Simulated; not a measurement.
# Interface layers in HfN/SiC/NbN, part 6 of 8

The clean HfN/SiC/NbN junction against two with a changed interface. The lower electrode is HfN rock salt(111), the upper one NbN rock salt(111); the barrier is SiC wurtzite(0001) (whole bilayers). In the first transport cell, after relaxation, the nearest pair of electrode and barrier is N–C at 3.60 Å, at a slant, too long for a bond, at the lower face and Nb–C at 2.54 Å, along the normal, at the upper one. A gap without bonds adds to the barrier. Added layers are forced onto the same net, whatever their own spacing. All share a net of side 3.203 Å, which strains the lower electrode by +0.0 %, the upper one by +2.5 % and the barrier by +3.7 %, against typed lattice constants near PBE's. The first steps treat the bulk electrodes alone.

PBE DFT, plane waves, PAW files (the session's first sound run).

So far, transmission at the Fermi level (a spin, zone mean): step 5 (T(E) of the junction, inserted clean, atomic planes in the barrier 8) 0.0786; step 6 (conductance, inserted clean, atomic planes in the barrier 8) 0.0937.

**8. Transmission over a wide range of energy, inserted 1 monolayer of Pd at the left face, gap between the electrodes 13.41 Å**

This step: PBE DFT, plane waves, PAW files; ballistic transmission by layer matching between semi-infinite leads.

System of this step: HfN/1 monolayer of Pd/SiC/NbN. The cell holds 39 atoms: 15 N, 7 Hf, 1 Pd, 4 C, 4 Si and 8 Nb. Its edges and angles: a = 3.203 Å, b = 3.203 Å, c = 62.933 Å, α = 90.0°, β = 90.0°, γ = 120.0°. Regions: left electrode, 15 atoms (8 N and 7 Hf); barrier, 9 atoms (1 Pd, 4 C and 4 Si); right electrode, 15 atoms (8 Nb and 7 N). Vacuum lies along c.

A wide window again for the changed junction, to set beside the clean one.

input.yaml

```yaml
crystal:
  lattice:
    - [3.203, 0.0, 0.0]
    - [-1.6015, 2.7738793683, 0.0]
    - [0.0, 0.0, 62.9328564433]
  atoms:
    - { symbol: "N", position: [0.66666667, 0.33333333, 0.1112296564] }
    - { symbol: Hf, position: [0.0, 0.0, 0.1321655885] }
    - { symbol: "N", position: [0.33333333, 0.66666667, 0.1531015205] }
    - { symbol: Hf, position: [0.66666667, 0.33333333, 0.1740374526] }
    - { symbol: "N", position: [0.0, 0.0, 0.1949733846] }
    - { symbol: Hf, position: [0.33333333, 0.66666667, 0.2159093166] }
    - { symbol: "N", position: [0.66666667, 0.33333333, 0.2368452487] }
    - { symbol: Hf, position: [0.0, 0.0, 0.2577811807] }
    - { symbol: "N", position: [0.33333333, 0.66666667, 0.2787171128] }
    - { symbol: Hf, position: [0.66666667, 0.33333333, 0.2996530448] }
    - { symbol: "N", position: [0.0, 0.0, 0.3205889768] }
    - { symbol: Hf, position: [0.33333333, 0.66666667, 0.3415249089] }
    - { symbol: "N", position: [0.66666667, 0.33333333, 0.3624608409] }
    - { symbol: Hf, position: [0.0, 0.0, 0.383396773] }
    - { symbol: "N", position: [0.33333333, 0.66666667, 0.3996595035] }
    - { symbol: Pd, position: [0.66666667, 0.33333333, 0.4247156616] }
    - { symbol: C, position: [0.0, 0.0, 0.4531505123] }
    - { symbol: Si, position: [0.33333333, 0.66666667, 0.4610221932] }
    - { symbol: C, position: [0.33333333, 0.66666667, 0.4923766376] }
    - { symbol: Si, position: [0.0, 0.0, 0.5012780897] }
    - { symbol: C, position: [0.0, 0.0, 0.5322983389] }
    - { symbol: Si, position: [0.33333333, 0.66666667, 0.5412140233] }
    - { symbol: C, position: [0.33333333, 0.66666667, 0.5721828956] }
    - { symbol: Si, position: [0.0, 0.0, 0.5812149686] }
    - { symbol: Nb, position: [0.33333333, 0.66666667, 0.6128182702] }
    - { symbol: "N", position: [0.66666667, 0.33333333, 0.6322304523] }
    - { symbol: Nb, position: [0.0, 0.0, 0.6519642901] }
    - { symbol: "N", position: [0.33333333, 0.66666667, 0.6716981279] }
    - { symbol: Nb, position: [0.66666667, 0.33333333, 0.6914319657] }
    - { symbol: "N", position: [0.0, 0.0, 0.7111658035] }
    - { symbol: Nb, position: [0.33333333, 0.66666667, 0.7308996413] }
    - { symbol: "N", position: [0.66666667, 0.33333333, 0.7506334791] }
    - { symbol: Nb, position: [0.0, 0.0, 0.7703673169] }
    - { symbol: "N", position: [0.33333333, 0.66666667, 0.7901011546] }
    - { symbol: Nb, position: [0.66666667, 0.33333333, 0.8098349924] }
    - { symbol: "N", position: [0.0, 0.0, 0.8295688302] }
    - { symbol: Nb, position: [0.33333333, 0.66666667, 0.849302668] }
    - { symbol: "N", position: [0.66666667, 0.33333333, 0.8690365058] }
    - { symbol: Nb, position: [0.0, 0.0, 0.8887703436] }
kpoints:
  mp_grid: { grid: [12, 12, 1] }
scf:
  occupations: { method: fermi_dirac, width: 0.1 }
  max_iter: 150
hamiltonian:
  xc: pbe
output:
  transmission:
    kmesh: [12, 12]
    e_range: [-2.5, 2.5]
    de: 0.1
    leads: [[6, 8], [31, 33]]
  dos: { projected: true, e_range: [-6, 5], de: 0.05 }
  write_potential: true
  write_density: true
  volumetric_format: npy
  elf: true
```

Run with:

```console
$ dft run input.yaml --threads 8 --pin off --max-ram 24576MiB --backend cpu --events-out ev --progress --plain --runs-dir out
```

Numbers of over 12 decimals in the logs are rounded to 6 here.

The program printed:

```text
[...]
Crystal: 39 atoms, lattice volume = 559.142 Å³
Basis set: ecut = 420 eV, 11083 PW (Γ)
Bands: 247, of which v1, the nominal top of the filled ones, is band 206 counted from 1 (205 counted from 0)
Symmetry: 6 space group operations
[...]
k-points: 19 of 144 (time reversal used)
[...]
SCF iter   1: F=—  HF=-162784.464382 eV  |F-HF|=—  |Δ(HF+E_count)|=         —  Δρ=3.73e-2  dr2=2.23e3  ethr=1.77e-3  ⟨swp⟩=7.5  Hψ=20543  notcnv=0  defer=11
[...]
SCF iter  13: F=-162779.945566 eV  HF=-162779.945566 eV  |F-HF|=5.86e-8  |Δ(HF+E_count)|=   2.27e-8  Δρ=1.18e-6  dr2=6.38e-8  ethr=2.43e-11  ⟨swp⟩=15.7  Hψ=19257  notcnv=0
SCF 1 converged in 13 iterations: F = -162779.945566 eV  dr2 = 6.38e-8
[...]
transmission: 132 of 1254 steps passed
transmission: 256 of 1254 steps passed
[...]
transmission: 1254 of 1254 steps passed
[...]
SCF converged after 13 iterations
Free energy (F): -162779.945566 eV
[...]
Internal energy: -162779.437990 eV  (E = F + TS)
E sigma→0 (E₀):  -162779.691778 eV
Entropy (-TS):   -0.507576 eV (-13.015 meV/atom)
Fermi energy:    13.822101 eV
[...]
--- Band table (eV; the first three rows and the last of 19) ---
  k-point 0: bands = [... 202 lower, 13.0937, 13.2048, 13.2048, 13.4325, 13.5478, 13.5478, 13.6335, 13.7119, ... 37 higher]
  k-point 1: bands = [... 202 lower, 13.2267, 13.2504, 13.2844, 13.3328, 13.5309, 13.5498, 13.5560, 13.8195, ... 37 higher]
  k-point 2: bands = [... 202 lower, 13.1689, 13.3441, 13.4417, 13.5291, 13.5534, 13.6002, 13.6689, 13.7611, ... 37 higher]
  k-point 18: bands = [... 202 lower, 13.6858, 13.8100, 14.0588, 14.2801, 14.3542, 14.4222, 14.5875, 14.6037, ... 37 higher]
--- Transmission ---
  basis      : 85 plane waves across, 66 finite elements along
  points     : 19, standing for a mesh of 12 x 12
[...]
channels       : 1.375000e0 a spin
[...]
slowest decay  : 0.3088 /Å at (0.3333, 0.3333)
[...]
channels       : 1.805556e0 a spin
[...]
junction   : crystal 0 to crystal 1, 16.08 to 45.89 Å
    transmission   : 8.884761e-3 a spin
[...]
```

Elapsed: 2.1 min, on 8 threads of Arm Neoverse V2, shared host; peak memory 6.7 GiB; 16 min of CPU time.

Numbers from this step:

| Item | Value |
| --- | --- |
| free energy | -162779.9456 eV |
| Fermi energy | 13.82 eV |
| transmission at the Fermi level (a spin, zone mean) | 0.008885 |
| channels of the lower lead | 1.375 |
| channels of the upper lead | 1.806 |
| potential step in the lower lead | 80.9 meV |
| potential step in the upper lead | 20.5 meV |

One spin. The transmission, zone mean by energy, zero at the Fermi level:

```csv
energy (eV),"transmission, zone mean"
-2.50,0.00790
-2.40,0.0346
-2.30,0.00858
-2.20,0.00266
-2.00,6.5e-4
-1.80,6.0e-4
-1.60,0.00188
-1.50,0.00200
-1.30,0.00472
-1.10,0.0121
-0.90,0.0132
-0.80,0.00977
-0.60,0.0189
-0.50,0.0263
-0.40,0.0102
-0.30,0.00583
-0.10,0.00855
0.00,0.00888
0.10,0.0163
0.30,0.0229
0.40,0.0383
0.50,0.0496
0.60,0.0363
0.80,0.00463
0.90,0.00350
1.10,0.00877
1.30,0.00502
1.50,0.00677
1.60,0.0124
1.80,0.0157
2.00,0.0719
2.20,0.0450
2.30,0.0934
2.40,0.113
2.50,0.0191
```

One spin. Open channels, zone mean against energy, zero at the Fermi level:

```csv
energy (eV),lower lead,upper lead
-2.50,0.271,0.729
-2.30,0.312,0.771
-2.20,0.396,0.938
-2.00,0.396,0.951
-1.80,0.521,1.16
-1.60,0.646,1.24
-1.50,0.729,1.28
-1.30,0.729,1.38
-1.10,0.812,1.5
-0.90,0.812,1.42
-0.80,0.896,1.62
-0.60,1.10,1.79
-0.40,1.19,1.71
-0.30,1.21,1.88
-0.10,1.38,1.83
0.00,1.38,1.81
0.10,1.42,1.93
0.30,1.38,1.85
0.40,1.42,1.85
0.60,1.58,2.35
0.80,1.58,2.47
0.90,1.71,2.51
1.10,1.67,2.78
1.30,1.79,2.72
1.50,1.75,3.03
1.60,1.96,2.99
1.80,1.67,3.19
2.00,1.81,2.94
2.20,1.85,2.60
2.30,2.19,2.16
2.50,2.40,1.78
```

Transmission over k1 and k2. At 0.0000 eV from the Fermi level.

Ten even steps from '0' (0.00 × 1e-2) to '9' (4.32 × 1e-2):
```
012002100000
021979120000
009200290000
007001007000
029012210920
211202220211
002901221092
000070010070
000009200290
000002197912
000000120021
200000200000
```
Columns: k1 (b1) from -0.5 to 0.417; rows upwards: k2 (b2) from -0.5 to 0.417.

Open channels of the lower lead over k1 and k2. At 0.0000 eV from the Fermi level.

Ten even steps from '_' (0.00) to '@' (3.00):
```
------****--------------
--------**----------__--
****----****----****----
--******--**--******----
------****@@@@****------
----------@@@@@@--------
--------****@@@@****----
------******--**--******
**----****----****----**
----__----------**------
----------------****----
------**----------**----
```
Columns: k1 (b1) from -0.5 to 0.417; rows upwards: k2 (b2) from -0.5 to 0.417.

Open channels of the upper lead over k1 and k2. At 0.0000 eV from the Fermi level.

Values, 12 rows by 12 columns:
```
1.00 1.00 2.00 1.00 1.00 2.00 1.00 1.00 1.00 1.00 1.00 1.00
1.00 2.00 1.00 2.00 2.00 2.00 1.00 2.00 1.00 1.00 3.00 1.00
2.00 1.00 2.00 3.00 3.00 3.00 3.00 2.00 1.00 2.00 1.00 1.00
1.00 1.00 2.00 3.00 3.00 3.00 3.00 3.00 2.00 1.00 1.00 1.00
1.00 2.00 2.00 3.00 3.00 3.00 3.00 3.00 3.00 2.00 2.00 1.00
1.00 1.00 1.00 3.00 3.00 3.00 5.00 3.00 3.00 3.00 1.00 1.00
1.00 1.00 2.00 2.00 3.00 3.00 3.00 3.00 3.00 3.00 2.00 2.00
1.00 1.00 1.00 1.00 2.00 3.00 3.00 3.00 3.00 3.00 2.00 1.00
2.00 1.00 1.00 2.00 1.00 2.00 3.00 3.00 3.00 3.00 2.00 1.00
1.00 1.00 3.00 1.00 1.00 2.00 1.00 2.00 2.00 2.00 1.00 2.00
1.00 1.00 1.00 1.00 1.00 1.00 1.00 2.00 1.00 1.00 2.00 1.00
1.00 1.00 1.00 2.00 1.00 1.00 1.00 1.00 1.00 2.00 1.00 1.00
```
Columns: k1 (b1) from -0.5 to 0.417; rows upwards: k2 (b2) from -0.5 to 0.417.

Projected DOS an atom over height of the atomic layer and energy from the Fermi level. Layers: N Hf N Hf N Hf N Hf N Hf N Hf N Hf N Pd C Si C Si C Si C Si Nb N Nb N Nb N Nb N Nb N Nb N Nb N Nb; projections on atoms miss part of the total, and the computed bands can run out at the top of the range; a column is the mean of 3 neighbouring layers, the last of those left over.

Values in states/eV, 22 rows by 13 columns, each cell a mean:
```
0.20 0.63 0.48 0.66 0.34 0.14 0.25 0.28 0.79 0.58 1.04 0.59 0.78
0.22 0.62 0.47 0.56 0.39 0.11 0.15 0.26 1.00 0.83 1.32 0.88 1.18
0.16 0.45 0.26 0.41 0.26 0.05 0.10 0.26 1.24 0.86 1.30 0.91 1.39
0.18 0.57 0.30 0.54 0.26 0.03 0.05 0.21 1.26 0.69 1.06 0.63 1.47
0.13 0.43 0.29 0.43 0.17 0.03 0.04 0.16 1.19 0.65 1.16 0.61 1.23
0.16 0.45 0.26 0.46 0.23 0.40 0.04 0.11 0.93 0.51 0.81 0.51 1.06
0.21 0.40 0.25 0.41 0.21 0.43 0.05 0.08 0.69 0.40 0.66 0.38 0.76
1.41 0.31 0.24 0.32 0.16 0.27 0.04 0.07 0.61 0.36 0.57 0.41 0.90
0.83 0.28 0.21 0.31 0.32 0.82 0.06 0.06 0.50 0.37 0.51 0.38 0.86
0.73 0.17 0.11 0.18 0.22 1.28 0.07 0.04 0.35 0.27 0.38 0.26 0.69
0.49 0.22 0.16 0.21 0.21 1.26 0.11 0.05 0.32 0.30 0.41 0.24 0.55
0.43 0.10 0.10 0.15 0.17 0.73 0.16 0.06 0.32 0.20 0.33 0.21 0.41
0.67 0.15 0.08 0.10 0.13 0.89 0.32 0.13 0.47 0.18 0.27 0.17 0.30
0.13 0.10 0.06 0.05 0.12 0.57 0.46 0.20 0.34 0.14 0.19 0.17 0.25
0.02 0.05 0.04 0.06 0.19 0.94 0.75 0.38 0.41 0.12 0.11 0.12 0.14
0.03 0.05 0.10 0.12 0.31 0.68 0.65 0.37 0.24 0.11 0.09 0.08 0.07
0.17 0.21 0.29 0.21 0.61 0.83 0.63 0.43 0.19 0.10 0.09 0.09 0.05
0.49 0.42 0.48 0.34 0.83 0.81 0.60 0.43 0.13 0.18 0.18 0.19 0.09
0.86 0.56 0.69 0.57 0.88 0.66 0.54 0.42 0.29 0.43 0.33 0.47 0.28
0.85 0.80 1.03 0.73 1.11 0.50 0.43 0.45 0.43 0.64 0.45 0.63 0.47
0.50 1.40 1.82 1.56 1.51 0.35 0.43 0.47 0.72 0.84 0.80 0.81 0.77
0.51 1.11 1.48 1.02 0.60 0.20 0.25 0.31 1.34 1.86 1.54 1.76 1.40
```
Columns: height of the atomic layer (Å) from 8.32 to 54.7 (not evenly spaced); rows upwards: energy from the Fermi level (eV) from -6 to 2.8.

Valence density in the ca plane at fractional y = 0.667, with atoms of N and Hf and Si and C and Nb within 0.2 Å of it. It is the smooth field of the valence electrons, not physical close to the nuclei.

Ten steps, logarithmic in the rise over the least value, from '0' (0 e/Å³) to '9' (26 e/Å³), each cell a mean:
```
11001111232100012211111100001110001111000011
11001121232100012211111100001110001111000011
11221111111111111110111100011210001111000121
25764100011343210000011111123320001111112332
48996200012455310000010012334321000100123443
48996200012455310000010012344421000000123443
26774100012343210000011111233320001111112333
12331111111221111110112110012210001111001122
```
Columns run along c (16.0 Å, from fractional 0.33 to 0.58 of the cell), rows up along a (3.2 Å). Atoms in or near the plane, at fractional coordinates: Hf at (0.34, 0.33), N at (0.40, 0.33), Si at (0.46, 0.33), C at (0.49, 0.33), Si at (0.54, 0.33), C at (0.57, 0.33).

ELF in the ca plane at fractional y = 0.667, with atoms of N and Hf and Si and C and Nb within 0.2 Å of it. It is the smooth field of the valence electrons, not physical close to the nuclei.

Values, 5 rows by 16 columns, each cell a mean:
```
0.00 0.00 0.00 0.00 0.00 0.09 0.60 0.46 0.26 0.15 0.19 0.24 0.57 0.20 0.46 0.35
0.00 0.00 0.00 0.00 0.00 0.06 0.44 0.39 0.17 0.38 0.25 0.19 0.41 0.23 0.31 0.30
0.00 0.00 0.00 0.00 0.00 0.01 0.08 0.16 0.27 0.69 0.59 0.19 0.21 0.74 0.40 0.20
0.00 0.00 0.00 0.00 0.00 0.00 0.03 0.11 0.34 0.57 0.65 0.22 0.23 0.80 0.48 0.19
0.00 0.00 0.00 0.00 0.00 0.03 0.27 0.30 0.16 0.59 0.36 0.16 0.29 0.41 0.27 0.24
```
Columns run along c (16.0 Å, from fractional 0.00 to 0.25 of the cell), rows up along a (3.2 Å). Atoms in or near the plane, at fractional coordinates: N at (0.15, 0.33), Hf at (0.22, 0.33).

Electrostatic potential energy in the ca plane at fractional y = 0.667, with atoms of N and Hf and Si and C and Nb within 0.2 Å of it. With pseudopotentials it is smooth inside the atoms' cores, unlike the true potential.

Values in eV, 5 rows by 16 columns, each cell a mean:
```
 20  20  21  21  21  22  20  11  -1  10   3   1  11  11  12   7
 20  20  21  21  21  22  20  14   4  11   6   5  11   2   8   9
 20  20  21  21  21  22  21  17  13 -11   4  12   6 -23  -8  12
 20  20  21  21  21  22  21  18  14 -19   0  13   4 -25 -11  13
 20  20  21  21  21  22  21  15   8   7   8   8  10  -9   3  11
```
Columns run along c (16.0 Å, from fractional 0.00 to 0.25 of the cell; values clipped at the 3rd and 97th percentile), rows up along a (3.2 Å). Atoms in or near the plane, at fractional coordinates: N at (0.15, 0.33), Hf at (0.22, 0.33).

At the Fermi level the transmission is 0.0089, as a zone mean for one spin on this coarse mesh. In the worse lead the potential repeats within 81 meV, which the program flags as too much for a lead, so G carries that doubt.

**9. Conductance on a fine mesh, inserted 1 monolayer of Pd at the left face, gap between the electrodes 13.41 Å**

The conductance of the changed junction, on the mesh and energies of the first conductance run.

input.yaml, as its differences from that of step 8:

```diff
@@ -54,10 +54,5 @@
   transmission:
-    kmesh: [12, 12]
-    e_range: [-2.5, 2.5]
-    de: 0.1
+    kmesh: [30, 30]
+    e_range: [-0.26, 0.27]
+    de: 0.0375
     leads: [[6, 8], [31, 33]]
-  dos: { projected: true, e_range: [-6, 5], de: 0.05 }
-  write_potential: true
-  write_density: true
-  volumetric_format: npy
-  elf: true
```

The program printed:

```text
[...]
Crystal: 39 atoms, lattice volume = 559.142 Å³
Basis set: ecut = 420 eV, 11083 PW (Γ)
Bands: 247, of which v1, the nominal top of the filled ones, is band 206 counted from 1 (205 counted from 0)
Symmetry: 6 space group operations
[...]
k-points: 19 of 144 (time reversal used)
[...]
SCF iter   1: F=—  HF=-162784.464382 eV  |F-HF|=—  |Δ(HF+E_count)|=         —  Δρ=3.73e-2  dr2=2.23e3  ethr=1.77e-3  ⟨swp⟩=7.5  Hψ=20543  notcnv=0  defer=11
[...]
SCF iter  13: F=-162779.945566 eV  HF=-162779.945566 eV  |F-HF|=5.86e-8  |Δ(HF+E_count)|=   2.27e-8  Δρ=1.18e-6  dr2=6.38e-8  ethr=2.43e-11  ⟨swp⟩=15.7  Hψ=19257  notcnv=0
SCF 1 converged in 13 iterations: F = -162779.945566 eV  dr2 = 6.38e-8
[...]
transmission: 476 of 4732 steps passed
transmission: 952 of 4732 steps passed
[...]
transmission: 4732 of 4732 steps passed
SCF converged after 13 iterations
Free energy (F): -162779.945566 eV
[...]
Internal energy: -162779.437990 eV  (E = F + TS)
E sigma→0 (E₀):  -162779.691778 eV
Entropy (-TS):   -0.507576 eV (-13.015 meV/atom)
Fermi energy:    13.822101 eV
[...]
--- Band table (eV; the first three rows and the last of 19) ---
  k-point 0: bands = [... 202 lower, 13.0937, 13.2048, 13.2048, 13.4325, 13.5478, 13.5478, 13.6335, 13.7119, ... 37 higher]
  k-point 1: bands = [... 202 lower, 13.2267, 13.2504, 13.2844, 13.3328, 13.5309, 13.5498, 13.5560, 13.8195, ... 37 higher]
  k-point 2: bands = [... 202 lower, 13.1689, 13.3441, 13.4417, 13.5291, 13.5534, 13.6002, 13.6689, 13.7611, ... 37 higher]
  k-point 18: bands = [... 202 lower, 13.6858, 13.8100, 14.0588, 14.2801, 14.3542, 14.4222, 14.5875, 14.6037, ... 37 higher]
--- Transmission ---
  basis      : 85 plane waves across, 52 finite elements along
  points     : 91, standing for a mesh of 30 x 30
[...]
filled         : 19.1 meV under the level at which it is neutral
    channels       : 1.346667e0 a spin
[...]
slowest decay  : 0.0129 /Å at (0.3333, 0.3000)
[...]
filled         : 5.2 meV under the level at which it is neutral
    channels       : 1.815556e0 a spin
[...]
slowest decay  : 0.0018 /Å at (0.2333, 0.2000)
  junction   : crystal 0 to crystal 1, 16.08 to 45.89 Å
    transmission   : 9.488292e-3 a spin
[...]
resistance     : 1.1630e-1 Ω µm² beyond half of each lead's own
```

Run time: 2.8 min. Hardware: 8 threads; peak memory 6.1 GiB.

This step gave:

```
transmission at the Fermi level (a spin, zone mean) : 0.009488
channels of the lower lead                          : 1.347
channels of the upper lead                          : 1.816
junction conductance                                : 8.54e12 S/m²
error estimates by source, in the log's order       : 0.2, 0, 11.2, 126, 6.6 %
resistance-area product beyond the leads            : 0.1163 Ω um²
```

One spin. The transmission, zone mean by energy, zero at the Fermi level:

```csv
energy (eV),"transmission, zone mean"
-0.260,0.00697
-0.223,0.00683
-0.185,0.00876
-0.147,0.00615
-0.110,0.00734
-0.072,0.00751
-0.035,0.00871
0.003,0.00949
0.040,0.0111
0.077,0.0124
0.115,0.0150
0.152,0.0188
0.190,0.0234
0.228,0.0256
0.265,0.0272
```

One spin. The open channels, zone mean by energy, zero at the Fermi level:

```csv
energy (eV),lower lead,upper lead
-0.260,1.23,1.91
-0.223,1.23,1.91
-0.185,1.28,1.93
-0.147,1.29,1.9
-0.110,1.29,1.83
-0.072,1.31,1.80
-0.035,1.36,1.82
0.003,1.35,1.82
0.040,1.37,1.88
0.077,1.39,1.94
0.115,1.42,1.90
0.152,1.43,1.94
0.190,1.43,1.90
0.228,1.45,1.94
0.265,1.47,1.97
```

Transmission over k1 and k2. At 0.0025 eV from the Fermi level.

Ten even steps from '0' (0.000) to '9' (0.090), each cell a mean:
```
010000000000000100000000000000
000001100000100000000000000000
000001112002211000000000000000
000110259424843111100000000000
000012562000023452100000000000
000029410000000113920000000000
000005100000000000141000000000
000015100000000000002410000000
000119200000000000000192100000
000012600000010100000025110000
110000440000010000000005200001
000001161000000100000000721000
000001128000000100000000381100
000000004410000000000000172000
000000000022000000000000140000
000000000003720000000000391000
000000000000336410000015641000
000000000000111254532376211100
000000000000000012531252110000
000000000000000001100000110000
000000000000000100000000000001
100000000000000100000000000001
```
Columns: k1 (b1) from -0.5 to 0.467; rows upwards: k2 (b2) from -0.5 to 0.467.

G = 8.5e12 S/m² (1/G = 0.117 Ω µm²), 0.10 times the clean junction. The largest error estimate is 126 %, from the leads' potential steps. In the worse lead the potential repeats within 81 meV, which the program flags as too much for a lead, so G carries that doubt.

(Continued in part 7 of 8.)

[Logs are printed without paths, hosts, clocks, repeated set-up lines and the standing remarks that a program may print on its own settings, such as how far it seeks lower states.]

[Hosts, paths, dates, database ids (printed as entryN), source tags and the programs' standing remarks are cut or masked in the printed files.]
